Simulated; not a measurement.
Entries from a set of simulations; values are calculated unless marked as measured.

### Σ13 (111) twist boundary in Si (156 atoms): support functions against a reference

The cell holds 156 atoms: 156 Si. Cell: a = 13.846 Å, b = 13.846 Å, c = 18.565 Å, α = 90.0°, β = 90.0°, γ = 120.0°. It derives from Si (diamond-structure). diamond-structure Si (a = 5.431 A); two grains turned against each other by 27.80 deg about [111]; 1 x 1 coincidence cells, 1 lattice periods a grain, two boundaries a cell, upper grain shifted by [0.67, 0.586] of the boundary cell and opened by 0 A, one atom of each pair nearer than 1.293 A removed; annealed from 600 K for 3 ps and minimised with a classical potential (cell length normal to the plane free). Regions: lower grain, 78 atoms (78 Si); upper grain, 78 atoms (78 Si). The structure's axis is c.

| Quantity | Value |
| --- | --- |
| method | Kohn-Sham DFT, PBE, PAW (set soft_2), plane waves (and 3 further levels or steps) |
| program | unnamed code |
| settings of one run | cutoff 420 eV, 1×1×1 k-mesh, Fermi-Dirac occupations, smearing width 0.025 eV, threads 4, repeats 1×1×1, PAW set soft 2 |
| cost | 10 runs, 26 min in all on 4 threads of Arm Neoverse V1, shared host (the runs of this entry) |
| notes | One k-point samples the zone, so gaps and level spacings can miss the band edges. The program’s warnings: structure snapped to symmetry. The host structure and its lattice constant were typed by rule, without a check against the phase diagram. Only the Γ point is sampled, in a cell whose shortest periodic width is 12 Å. |
| free energy per atom | -635.6701 eV/atom |
| density | 2.36 g/cm³ |
| pressure | 1.107 GPa |
| r.m.s. force component | 0.1611 eV/Å |
| spacing of highest filled and lowest empty level | 0.1806 eV |
| wall time of the 10 DFT runs | 26 min |

Against plane waves at 420 eV, the forces differ by 0.65 meV/Å (0.40 %) with support functions medium. At 156 atoms the fastest of the runs at a preset level, support functions low, takes roughly 1.2 times the time of plane waves (whose run also made extra analyses, so the like-for-like ratio is larger), in 9 SCF cycles against 7.

[Hosts, paths, dates, database ids (printed as entryN), source tags and the programs' standing remarks are cut or masked in the printed files.]
